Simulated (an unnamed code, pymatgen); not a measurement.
**Simulating diffraction from LiTi**

Aim: the powder lines of LiTi, from the structure by a short script. A made-up structure: cell and coordinates come from a PBE relaxation of a made-up starting structure.

Library: pymatgen 2026.9.24; kinematic powder X-ray diffraction, neutral independent atoms without anomalous dispersion, Lorentz-polarisation factor of an unpolarised beam without monochromator. For the neutron runs: kinematic powder neutron diffraction, constant wavelength, bound coherent scattering lengths of natural elements, Lorentz factor 1/(sin² θ cos θ), nuclear scattering alone.

## Run 1: Cu Kα1 X-rays, λ = 1.54056 Å

sample.cif:

```cif
data_sample
_cell_length_a 3.17419
_cell_length_b 3.17419
_cell_length_c 3.17419
_cell_angle_alpha 90.0000
_cell_angle_beta 90.0000
_cell_angle_gamma 90.0000
_space_group_name_H-M_alt 'Pm-3m'
_space_group_IT_number 221
loop_
_space_group_symop_operation_xyz
  'x,y,z'
  '-x,-y,-z'
  '-y,x,z'
  'y,-x,-z'
  '-x,-y,z'
  'x,y,-z'
  'y,-x,z'
  '-y,x,-z'
  'x,-y,-z'
  '-x,y,z'
  '-y,-x,-z'
  'y,x,z'
  '-x,y,-z'
  'x,-y,z'
  'y,x,-z'
  '-y,-x,z'
  'z,x,y'
  '-z,-x,-y'
  'z,-y,x'
  '-z,y,-x'
  'z,-x,-y'
  '-z,x,y'
  'z,y,-x'
  '-z,-y,x'
  '-z,x,-y'
  'z,-x,y'
  '-z,-y,-x'
  'z,y,x'
  '-z,-x,y'
  'z,x,-y'
  '-z,y,x'
  'z,-y,-x'
  'y,z,x'
  '-y,-z,-x'
  'x,z,-y'
  '-x,-z,y'
  '-y,z,-x'
  'y,-z,x'
  '-x,z,y'
  'x,-z,-y'
  '-y,-z,x'
  'y,z,-x'
  '-x,-z,-y'
  'x,z,y'
  'y,-z,-x'
  '-y,z,x'
  'x,-z,y'
  '-x,z,-y'
loop_
_atom_site_label
_atom_site_type_symbol
_atom_site_fract_x
_atom_site_fract_y
_atom_site_fract_z
_atom_site_occupancy
  Ti1 Ti 0.000000 0.000000 0.000000 1
  Li1 Li 0.500000 0.500000 0.500000 1
```

Contents of run.py:

```python
from pymatgen.analysis.diffraction.xrd import XRDCalculator
from pymatgen.io.cif import CifParser

s = CifParser("sample.cif", occupancy_tolerance=1.01).parse_structures(primitive=False)[0]
print(s.composition.formula, "|", len(s), "sites | density %.3f g/cm^3" % s.density)
calc = XRDCalculator(wavelength="CuKa1")
pat = calc.get_pattern(s, two_theta_range=(5, 80))
rows = sorted(zip(pat.y, pat.x, pat.d_hkls, pat.hkls), key=lambda r: -r[0])[:25]
print("the strongest lines\n     I   2theta       d  hkl")
for i, tt, d, hkls in rows:
    print("%6.1f %8.3f %7.4f  " % (i, tt, d) + " ".join("(" + " ".join(map(str, h["hkl"])) + ")x%d" % h["multiplicity"] for h in hkls))
```

```console
$ python run.py
```

```text
Li1 Ti1 | 2 sites | density 2.846 g/cm^3
the strongest lines
     I   2theta       d  hkl
 100.0   40.142  2.2445  (1 1 0)x12
  90.6   28.088  3.1742  (1 0 0)x6
  29.0   72.942  1.2959  (2 1 1)x24
  25.4   65.725  1.4195  (2 1 0)x24
  21.6   49.709  1.8326  (1 1 1)x8
  15.3   58.069  1.5871  (2 0 0)x6
```

It took 1 s on 4 threads of Arm Neoverse V2 (shared host), peak memory 0.16 GiB.

6 lines are printed; the strongest is 110 at 40.14° (d = 2.244 Å).

## Run 2: neutrons of λ = 1.909 Å

run.py:

```python
from pymatgen.analysis.diffraction.neutron import NDCalculator
from pymatgen.core import Lattice, Structure

s = Structure.from_spacegroup(
    "Pm-3m", Lattice.cubic(3.17419),
    ["Ti", "Li"],
    [[0, 0, 0],
     [0.5, 0.5, 0.5]], tol=1e-3)
print(s.composition.formula, "|", len(s), "sites | density %.3f g/cm^3" % s.density)
calc = NDCalculator(wavelength=1.909)
pat = calc.get_pattern(s, two_theta_range=(10, 90))
from math import pi
print("  2theta        Q        d        I  hkl")
for tt, d, i, hkls in zip(pat.x, pat.d_hkls, pat.y, pat.hkls):
    if i >= 0.5:
        print(f"{tt:8.3f} {2 * pi / d:8.4f} {d:8.4f} {i:8.2f}  " + " ".join("(" + " ".join(map(str, h["hkl"])) + ")x%d" % h["multiplicity"] for h in hkls))
```

```console
$ python run.py
```

```text
Li1 Ti1 | 2 sites | density 2.846 g/cm^3
  2theta        Q        d        I  hkl
  35.000   1.9795   3.1742     7.88  (1 0 0)x6
  50.335   2.7994   2.2445   100.00  (1 1 0)x12
  62.777   3.4285   1.8326     3.91  (1 1 1)x8
  73.942   3.9589   1.5871    28.32  (2 0 0)x6
  84.505   4.4262   1.4195     8.12  (2 1 0)x24
```

Run time: 0.98 s on 4 threads of Arm Neoverse V2, with other jobs on the host, peak memory 0.16 GiB.

5 lines are printed; the strongest is 110 at 50.34° (d = 2.244 Å).

## Run 3: Cu Kα1 X-rays, λ = 1.54056 Å

File POSCAR:

```
sample
1.0
    3.1741934200     0.0000000000     0.0000000000
    0.0000000000     3.1741934200     0.0000000000
    0.0000000000     0.0000000000     3.1741934200
Ti Li
1 1
Direct
0.00000000 0.00000000 0.00000000
0.50000000 0.50000000 0.50000000
```

File run.py:

```python
from pymatgen.analysis.diffraction.xrd import XRDCalculator
from pymatgen.core import Structure

s = Structure.from_file("POSCAR")
print(s.composition.formula, "|", len(s), "sites | density %.3f g/cm^3" % s.density)
calc = XRDCalculator(wavelength="CuKa1")
pat = calc.get_pattern(s, two_theta_range=(10, 90))
rows = sorted(zip(pat.y, pat.x, pat.d_hkls, pat.hkls), key=lambda r: -r[0])[:25]
print("the strongest lines\n     I   2theta       d  hkl")
for i, tt, d, hkls in rows:
    print("%6.1f %8.3f %7.4f  " % (i, tt, d) + " ".join("(" + " ".join(map(str, h["hkl"])) + ")x%d" % h["multiplicity"] for h in hkls))
```

```console
$ python run.py
```

```text
Li1 Ti1 | 2 sites | density 2.846 g/cm^3
the strongest lines
     I   2theta       d  hkl
 100.0   40.142  2.2445  (1 1 0)x12
  90.6   28.088  3.1742  (1 0 0)x6
  29.0   72.942  1.2959  (2 1 1)x24
  25.4   65.725  1.4195  (2 1 0)x24
  21.6   49.709  1.8326  (1 1 1)x8
  15.3   58.069  1.5871  (2 0 0)x6
   8.8   86.687  1.1222  (2 2 0)x12
```

Run time: 1.5 s on 4 threads of Arm Neoverse V2, with other jobs on the host, peak memory 0.17 GiB.

7 lines are printed; the strongest is 110 at 40.14° (d = 2.244 Å).

**Reading.** The cell of run 1 is cubic, Pm-3m. In the true structure no condition holds for general hkl: the lattice is primitive. The space group sets no further condition on zones or rows. Absences alone leave P23, Pm-3, P432, P-43m and Pm-3m; intensities must choose among them.

[Logs are printed without paths, hosts, clocks, repeated set-up lines and the standing remarks that a program may print on its own settings, such as how far it seeks lower states.]

[A formula made up here can match a known compound.]
